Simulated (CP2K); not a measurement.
# NEXAFS of methylammonium from linear-response TDDFT

Aim: the absorption lines of gas-phase methylammonium (C K and N K edges), atom by atom, and how they depend on functional, basis and the core-level correction.

Calculated with CP2K 2026.2; linear-response TDDFT with core-valence separation, all-electron GAPW.

### Step 1. The structure

Bond lengths: C1–N2 1.476 Å, C1–H3 1.092 Å, C1–H4 1.092 Å, C1–H5 1.092 Å, N2–H6 1.029 Å, N2–H7 1.029 Å, N2–H8 1.028 Å. Angles: C1–N2–H6 111.4°, C1–N2–H7 111.4°, C1–N2–H8 111.4°, H6–N2–H7 107.5°, H6–N2–H8 107.5°, H7–N2–H8 107.5°, N2–C1–H3 107.8°, N2–C1–H4 107.8°, N2–C1–H5 107.8°, H3–C1–H4 111.1°, H3–C1–H5 111.1°, H4–C1–H5 111.1°.

### Step 2. Geometry

The start structure is a rough guess, built from the bonding pattern.

The input, run.inp:

```
&GLOBAL
  PROJECT mol
  RUN_TYPE GEO_OPT
  PRINT_LEVEL LOW
  PREFERRED_DIAG_LIBRARY SCALAPACK
&END GLOBAL
&MOTION
  &GEO_OPT
    OPTIMIZER BFGS
    MAX_ITER 60
    MAX_FORCE 6.0E-4
    MAX_DR 6.0E-3
    RMS_DR 3.0E-3
  &END GEO_OPT
&END MOTION
&FORCE_EVAL
  &DFT
    BASIS_SET_FILE_NAME BASIS_MOLOPT_UZH
    POTENTIAL_FILE_NAME POTENTIAL_UZH
    CHARGE 1
    &MGRID
      CUTOFF 320
      REL_CUTOFF 40
    &END MGRID
    &POISSON
      PERIODIC NONE
      PSOLVER WAVELET
    &END POISSON
    &SCF
      EPS_SCF 1.0E-6
      MAX_SCF 60
    &END SCF
    &XC
      &XC_FUNCTIONAL PBE
      &END XC_FUNCTIONAL
    &END XC
  &END DFT
  &SUBSYS
    &CELL
      ABC 10 10 10
      PERIODIC NONE
    &END CELL
    &TOPOLOGY
      &CENTER_COORDINATES
      &END CENTER_COORDINATES
    &END TOPOLOGY
    &COORD
      C    -0.746200    0.101000   -0.014900
      N     0.715800   -0.096900    0.014300
      H    -1.161200   -0.584400   -0.756300
      H    -0.937000    1.139900   -0.290600
      H    -1.132800   -0.118000    0.982100
      H     0.958100   -1.063400    0.269700
      H     1.164700    0.525800    0.698900
      H     1.138600    0.095900   -0.903200
    &END COORD
    &KIND C
      BASIS_SET TZV2P-MOLOPT-PBE-GTH-q4
      POTENTIAL GTH-PBE-q4
    &END KIND
    &KIND N
      BASIS_SET TZV2P-MOLOPT-PBE-GTH-q5
      POTENTIAL GTH-PBE-q5
    &END KIND
    &KIND H
      BASIS_SET TZV2P-MOLOPT-PBE-GTH-q1
      POTENTIAL GTH-PBE-q1
    &END KIND
  &END SUBSYS
&END FORCE_EVAL
```

On the command line:

```bash
OMP_NUM_THREADS=2 cp2k.psmp -i run.inp -o run.out
```

Numbers of over 12 decimals in the logs are rounded to 6 here.

Output:

```text
 [... set-up and first SCF ...]
    13 DIIS/Diag.  0.22E-05    0.4     0.00000094       -18.9592397478 -2.59E-12
  *** SCF run converged in    13 steps ***
  Electronic density on regular grids:        -14.0000000002       -0.0000000002
  Core density on regular grids:               14.9999999990       -0.0000000010
  Total charge density on r-space grids:        0.9999999989
  Total charge density g-space grids:           0.9999999989
  Overlap energy of the core charge distribution:               1.09861e-06
[...]
Total charge density on r-space grids:        0.9999999994
  Total charge density g-space grids:           0.9999999994
  Overlap energy of the core charge distribution:               1.03402e-06
  Self energy of the core charge distribution:                -46.617047
  Core Hamiltonian energy:                                     14.333269
  Hartree energy:                                              19.515393
  Exchange-correlation energy:                                 -6.191860
  Total energy:                                               -18.960244
 ENERGY| Total FORCE_EVAL ( QS ) energy [hartree]            -18.960244
```

Wall time 29 s (2 threads of Arm Neoverse V2, shared host); peak memory 0.61 GiB.

The optimisation converged. Bond lengths (Å): C1–N2 1.515, C–H 1.094, N–H 1.030.

### Step 3. C K edge, PBEh(45%), aug-cc-pVTZ

One atom of each bonding pattern is excited: C1 (bonded to N and 3 H).

The input, run.inp:

```
&GLOBAL
  PROJECT mol
  RUN_TYPE ENERGY
  PRINT_LEVEL LOW
  PREFERRED_DIAG_LIBRARY SCALAPACK
&END GLOBAL
&FORCE_EVAL
  &DFT
    BASIS_SET_FILE_NAME EMSL_BASIS_SETS
    POTENTIAL_FILE_NAME POTENTIAL
    AUTO_BASIS RI_XAS MEDIUM
    CHARGE 1
    &MGRID
      CUTOFF 300
      REL_CUTOFF 50
      NGRIDS 5
    &END MGRID
    &QS
      METHOD GAPW
    &END QS
    &POISSON
      PERIODIC NONE
      PSOLVER WAVELET
    &END POISSON
    &SCF
      SCF_GUESS ATOMIC
      EPS_SCF 1.0E-07
      MAX_SCF 60
    &END SCF
    &XC
      &XC_FUNCTIONAL
        &HYB_GGA_XC_PBEH
          _BETA 0.45
        &END HYB_GGA_XC_PBEH
      &END XC_FUNCTIONAL
      &HF
        FRACTION 0.45
        &MEMORY
          MAX_MEMORY 3600
        &END MEMORY
      &END HF
    &END XC
    &XAS_TDP
      &DONOR_STATES
        DEFINE_EXCITED BY_INDEX
        ATOM_LIST 1
        STATE_TYPES 1s
        N_SEARCH 2
        LOCALIZE
      &END DONOR_STATES
      TAMM_DANCOFF T
      N_EXCITED 30
      GRID C 150 200
      &KERNEL
        RI_REGION 3
        &XC_FUNCTIONAL
          &HYB_GGA_XC_PBEH
            _BETA 0.45
          &END HYB_GGA_XC_PBEH
        &END XC_FUNCTIONAL
        &EXACT_EXCHANGE
          FRACTION 0.45
        &END EXACT_EXCHANGE
      &END KERNEL
    &END XAS_TDP
    &LOCALIZE
    &END LOCALIZE
  &END DFT
  &SUBSYS
    &CELL
      ABC 11 11 11
      PERIODIC NONE
    &END CELL
    &TOPOLOGY
      &CENTER_COORDINATES
      &END CENTER_COORDINATES
    &END TOPOLOGY
    &COORD
      C    -0.762023    0.103998   -0.017708
      N     0.738509   -0.099751    0.019047
      H    -1.184818   -0.580256   -0.759163
      H    -0.963600    1.142562   -0.294631
      H    -1.162767   -0.113761    0.976409
      H     0.981338   -1.068691    0.272795
      H     1.189758    0.524030    0.703694
      H     1.163603    0.091869   -0.900444
    &END COORD
    &KIND C
      BASIS_SET aug-cc-pVTZ
      POTENTIAL ALL
    &END KIND
    &KIND N
      BASIS_SET aug-cc-pVTZ
      POTENTIAL ALL
    &END KIND
    &KIND H
      BASIS_SET aug-cc-pVTZ
      POTENTIAL ALL
    &END KIND
  &END SUBSYS
&END FORCE_EVAL
```

Output:

```text
[banner, memory and clock lines left out]
 [... set-up lines ...]
 [... banner ...]
 TOTAL NUMBERS AND MAXIMUM NUMBERS
  Total number of            - Atomic kinds:                                   3
                             - Atoms:                                          8
                             - Shell sets:                                    80
                             - Shells:                                        82
                             - Primitive Cartesian functions:                110
                             - Cartesian basis functions:                    260
                             - Spherical basis functions:                    230
  Maximum angular momentum of the orbital basis functions:                     3
 SCF PARAMETERS         Density guess:                                    ATOMIC
                        max_scf:                                              60
                        max_scf_history:                                       0
                        max_diis:                                              4
                        eps_scf:                                        1.00E-07
                        eps_scf_history:                                0.00E+00
                        eps_diis:                                       1.00E-01
                        eps_eigval:                                     1.00E-05
                        level_shift [a.u.]:                             0.000000
                        Mixing method:                           DIRECT_P_MIXING
                        No outer SCF
 Extrapolation method: initial_guess
 Number of electrons:                                                         18
 Number of occupied orbitals:                                                  9
 Number of molecular orbitals:                                                 9
 Number of orbital functions:                                                230
 Number of independent orbital functions:                                    230
 SCF WAVEFUNCTION OPTIMIZATION
  Step     Update method      Time    Convergence         Total energy    Change
     1 P_Mix/Diag. 0.40E+00   14.7     0.26199569       -93.2380101095 -9.32E+01
     2 P_Mix/Diag. 0.40E+00    2.5     0.13978330       -94.3501048393 -1.11E+00
     3 P_Mix/Diag. 0.40E+00    2.5     0.10861089       -95.0397230770 -6.90E-01
     4 P_Mix/Diag. 0.40E+00    2.5     0.07279966       -95.4717327269 -4.32E-01
     5 DIIS/Diag.  0.73E-02    2.5     0.04910984       -95.7382648823 -2.67E-01
     6 DIIS/Diag.  0.29E-02    2.4     0.00480188       -96.1491085205 -4.11E-01
     7 DIIS/Diag.  0.67E-02    2.4     0.00743994       -96.1490430832  6.54E-05
     8 DIIS/Diag.  0.15E-02    2.5     0.00159727       -96.1491248263 -8.17E-05
     9 DIIS/Diag.  0.14E-03    2.5     0.00008662       -96.1491271351 -2.31E-06
    10 DIIS/Diag.  0.75E-04    2.5     0.00001243       -96.1491271484 -1.33E-08
    11 DIIS/Diag.  0.36E-05    2.5     0.00000170       -96.1491271505 -2.10E-09
    12 DIIS/Diag.  0.11E-05    2.5     0.00000038       -96.1491271505 -1.10E-11
    13 DIIS/Diag.  0.65E-06    2.5     0.00000010       -96.1491271505 -5.26E-13
    14 DIIS/Diag.  0.42E-07    2.5     7.9407E-09       -96.1491271505 -8.53E-14
  *** SCF run converged in    14 steps ***
  Electronic density on regular grids:        -14.1970057763        3.8029942237
  Core density on regular grids:               19.0000000000       -0.0000000000
  Hard and soft densities (Lebedev):         -126.7739869133     -122.9709939941
  Total Rho_soft + Rho1_hard - Rho1_soft      -17.9999986956
  Total charge density (r-space):               1.0000013044
  Total Rho_soft + Rho0_soft (g-space):         1.0000012636
  Overlap energy of the core charge distribution:               2.72027e-06
  Self energy of the core charge distribution:                -85.375167
  Core Hamiltonian energy:                                    -11.857796
  Hartree energy:                                              31.411593
  Exchange-correlation energy:                                 -3.709411
  Hartree-Fock Exchange energy:                                -6.148214
  GAPW| Exc from hard and soft atomic rho1:                    -4.342073
  GAPW| local Eh = 1 center integrals:                        -16.128061
  Total energy:                                               -96.149127
  !===========================================================================!
  !                              XAS TDP                                      !
  !    Starting TDDFPT driven X-rays absorption spectroscopy calculations     !
  !===========================================================================!
  # Create and initialize the XAS_TDP environment
 LOCALIZE| The spread relative to a set of orbitals is computed
 LOCALIZE| Orbitals to be localized: Those with index between          1 and        2
 LOCALIZE| Spread defined by the Berry phase operator
 LOCALIZE| Optimal unitary transformation generated by Jacobi algorithm
  XAS_TDP| Reference calculation: Restricted Closed-Shell Kohn-Sham
  XAS_TDP| Tamm-Dancoff Approximation (TDA): On
  XAS_TDP| Transition Dipole Representation: VELOCITY
  XAS_TDP| EPS_PGF_XAS: 1.0E-05 (= EPS_PGF_ORB)
  XAS_TDP| EPS_FILTER: 1.0E-10
  XAS_TDP| Radial Grid(s) Info: Kind,  na,  nr
                                   C, 150, 200
  XAS_TDP| RI Region's Radius:  3.00 Ang
  XAS_TDP| XC Kernel Functional(s) used for the kernel:
 [... set-up lines ...]
  XAS_TDP| Exact Exchange Kernel: Yes
  EXACT_EXCHANGE| Scale: 0.450
  EXACT_EXCHANGE| Potential : Coulomb
  EXACT_EXCHANGE| EPS_SCREENING: 1.0E-08
  XAS_TDP| Overlap matrix occupation:  1.00
  # Localizing core orbitals for better identification
    Spread Functional     sum_in -w_i ln(|z_in|^2)    sum_in w_i(1-|z_in|^2)
                          sum_in w_i(1-|z_in|^2)/n
    Initial Spread (Berry) :                 0.1695530343        0.1693285607
                                             0.0846642803
    Localization by iterative Jacobi rotation
    Localization  for spin   1 converged in      1 iterations
    Spread Functional     sum_in -w_i ln(|z_in|^2)    sum_in w_i(1-|z_in|^2)
                          sum_in w_i(1-|z_in|^2)/n
    Total Spread (Berry) :                   0.1695530146        0.1693285410
                                             0.0846642705
  # Diagonalize localized MOs wrt the KS matrix in the subspace of each excited
    atom for better donor state identification.
  # Assign the relevant subset of the    2  lowest energy MOs to excited atoms
                    Associated    Associated        Distance to   MO spread (Ang^2)
  Spin  MO index    atom index     atom kind    MO center (Ang)   -w_i ln(|z_ij|^2)
     1         2             1             C          1.520E-04           2.760E-02
  # Integrating the xc kernel on the atomic grids ...
      Excited atom, natoms in RI_REGION:
                 1                    8
  # Computing the RI 3-center Coulomb integrals ...
  # Computing the RI 3-center Exchange integrals for batch    1(/   1) of 1 atoms of kind: C
  # Start of calculations for donor state of type 1s for atom   1 of kind C
    The following localized MO(s) have been associated with the donor state(s)
    based on the overlap with the components of a minimal STO basis:
                                             Spin   MO index     overlap(sum)
                                                1          2          0.99541
    The next best overlap for spin 1 is 0.00000 for MO with index    1
    Mulliken population analysis retricted to the associated MO(s) yields:
                                                  Spin  MO index     charge
                                                     1         2      0.996
    Calculations done:
    First singlet XAS excitation energy (eV):                284.171004
  !===========================================================================!
  !     End of TDDFPT driven X-rays absorption spectroscopy calculations      !
  !===========================================================================!
 ENERGY| Total FORCE_EVAL ( QS ) energy [hartree]            -96.149127
```

The job ended after 53 s (2 threads; peak memory 2.7 GiB; 98 s of CPU time).

230 basis functions. The leading line of an atom is its first one with 35 % of the strongest within 2.5 eV of its lowest line over the strength cut. The first lines with a strength over 0.0015, states within 0.01 eV together:

```csv
atom,energy (eV),states,"strength, one atom"
C1 (bonded to N and 3 H),284.17,1,0.0452
,285.75,1,0.0093
,286.57,2,0.0626
,287.25,1,0.0161
,287.26,1,0.0042
,287.28,1,0.0042
,288.60,1,0.0053
```

On this uncorrected scale the thresholds (GW2X ionisation energy less its shift, from the run below) lie at C1 292.8 eV; lines above them are discretised continuum.

Broadened with Gaussians of full width 0.5 eV, alike atoms added (oscillator strength per eV; rows of zeros left out):

```csv
E (eV),sum
283.50,0.001
283.75,0.012
284.00,0.061
284.25,0.079
284.50,0.026
284.75,0.002
285.25,0.001
285.50,0.009
285.75,0.017
286.00,0.012
286.25,0.038
286.50,0.110
286.75,0.086
287.00,0.039
287.25,0.047
287.50,0.024
287.75,0.003
288.25,0.003
288.50,0.009
288.75,0.014
289.00,0.021
289.25,0.018
289.50,0.004
289.75,0.001
290.00,0.002
290.25,0.006
290.50,0.018
290.75,0.022
291.00,0.011
291.25,0.004
291.50,0.004
291.75,0.003
292.00,0.002
292.25,0.007
292.50,0.014
292.75,0.007
293.00,0.003
293.25,0.015
293.50,0.034
293.75,0.019
294.00,0.004
294.25,0.010
294.50,0.029
294.75,0.028
295.00,0.011
```

### Step 4. GW2X correction, C K edge

Changed: GW2X switched on. The orbitals of the earlier run with this functional and basis are copied in, so most of the SCF is skipped.

run.inp, as its differences from that of step 3:

```diff
@@ -25,3 +25,3 @@
     &SCF
-      SCF_GUESS ATOMIC
+      SCF_GUESS RESTART
       EPS_SCF 1.0E-07
@@ -64,2 +64,4 @@
       &END KERNEL
+      &GW2X
+      &END GW2X
     &END XAS_TDP
```

Output:

```text
 [... SCF ...]
 Total energy:                                               -96.149127
 [...]
  # Start of calculations for donor state of type 1s for atom   1 of kind C
    The following localized MO(s) have been associated with the donor state(s)
    based on the overlap with the components of a minimal STO basis:
                                             Spin   MO index     overlap(sum)
                                                1          2          0.99541
    The next best overlap for spin 1 is 0.00000 for MO with index    1
    Mulliken population analysis retricted to the associated MO(s) yields:
                                                  Spin  MO index     charge
                                                     1         2      0.996
    - GW2X correction for donor MO with spin  1 and MO index    2:
                             iteration                convergence (eV)
                                     1                       11.961610
                                     2                        1.231003
                                     3                        0.006499
      Final GW2X shift for this donor MO (eV):   5.873075
    Calculations done:
    First singlet XAS excitation energy (eV):                290.044079
    Ionization potentials for XPS (GW2X):                    298.680409
  !===========================================================================!
  !     End of TDDFPT driven X-rays absorption spectroscopy calculations      !
  !===========================================================================!
 ENERGY| Total FORCE_EVAL ( QS ) energy [hartree]            -95.612127
```

It took 24 s on 2 threads; peak memory 3.1 GiB; 42 s of CPU time.

The closing ENERGY line (-95.612 Ha) differs from the SCF total energy (-96.149 Ha); it is printed after the GW2X step and isn't used here.

Against PBEh(45%) in aug-cc-pVTZ, the leading line moves by +5.87 eV, to 290.04 eV.

```csv
atom,GW2X shift (eV),core ionisation energy (eV),leading line (eV),term value (eV)
C1,5.87,298.68,290.04,8.64
```

### Step 5. N K edge, PBEh(45%), aug-cc-pVTZ

One atom of each bonding pattern is excited: N2 (bonded to C and 3 H).

run.inp, as its differences from that of step 4:

```diff
@@ -45,3 +45,3 @@
         DEFINE_EXCITED BY_INDEX
-        ATOM_LIST 1
+        ATOM_LIST 2
         STATE_TYPES 1s
@@ -52,3 +52,3 @@
       N_EXCITED 30
-      GRID C 150 200
+      GRID N 150 200
       &KERNEL
@@ -64,4 +64,2 @@
       &END KERNEL
-      &GW2X
-      &END GW2X
     &END XAS_TDP
```

Output:

```text
 [... SCF ...]
 Total energy:                                               -96.149127
 [...]
  # Start of calculations for donor state of type 1s for atom   2 of kind N
    The following localized MO(s) have been associated with the donor state(s)
    based on the overlap with the components of a minimal STO basis:
                                             Spin   MO index     overlap(sum)
                                                1          1          0.99698
    The next best overlap for spin 1 is 0.00000 for MO with index    1
    Mulliken population analysis retricted to the associated MO(s) yields:
                                                  Spin  MO index     charge
                                                     1         1      0.997
    Calculations done:
    First singlet XAS excitation energy (eV):                400.739324
  !===========================================================================!
  !     End of TDDFPT driven X-rays absorption spectroscopy calculations      !
  !===========================================================================!
 ENERGY| Total FORCE_EVAL ( QS ) energy [hartree]            -96.149127
```

Wall time 21 s (2 threads); peak memory 2.7 GiB.

230 basis functions. The leading line of an atom is its first one with 35 % of the strongest within 2.5 eV of its lowest line over the strength cut. The first lines with a strength over 0.0015, states within 0.01 eV together:

```csv
atom,energy (eV),states,"strength, one atom"
N2 (bonded to C and 3 H),400.74,1,0.0060
,401.57,1,0.0440
,401.59,1,0.0439
,402.26,1,0.0371
,404.09,1,0.0128
,405.98,2,0.0042
,407.23,2,0.0094
```

On this uncorrected scale the thresholds (GW2X ionisation energy less its shift, from the run below) lie at N2 409.6 eV; lines above them are discretised continuum.

Broadened with Gaussians of full width 0.5 eV, alike atoms added (oscillator strength per eV; rows of zeros left out):

```csv
E (eV),sum
400.25,0.001
400.50,0.006
400.75,0.011
401.00,0.009
401.25,0.050
401.50,0.153
401.75,0.124
402.00,0.057
402.25,0.071
402.50,0.037
402.75,0.005
403.50,0.001
403.75,0.007
404.00,0.022
404.25,0.018
404.50,0.004
405.50,0.001
405.75,0.005
406.00,0.009
406.25,0.005
406.50,0.003
406.75,0.003
407.00,0.010
407.25,0.017
407.50,0.008
407.75,0.005
408.00,0.010
408.25,0.007
408.50,0.002
410.00,0.001
410.25,0.013
410.50,0.040
410.75,0.051
411.00,0.028
411.25,0.005
```

[end of part 1 of 3]

[Banner, clock and machine lines of the logs are left out without a mark of their own.]

[Logs are printed without paths, hosts, clocks, repeated set-up lines and the standing remarks that a program may print on its own settings, such as how far it seeks lower states.]

[Hosts, paths, dates, database ids (printed as entryN), source tags and the programs' standing remarks are cut or masked in the printed files.]
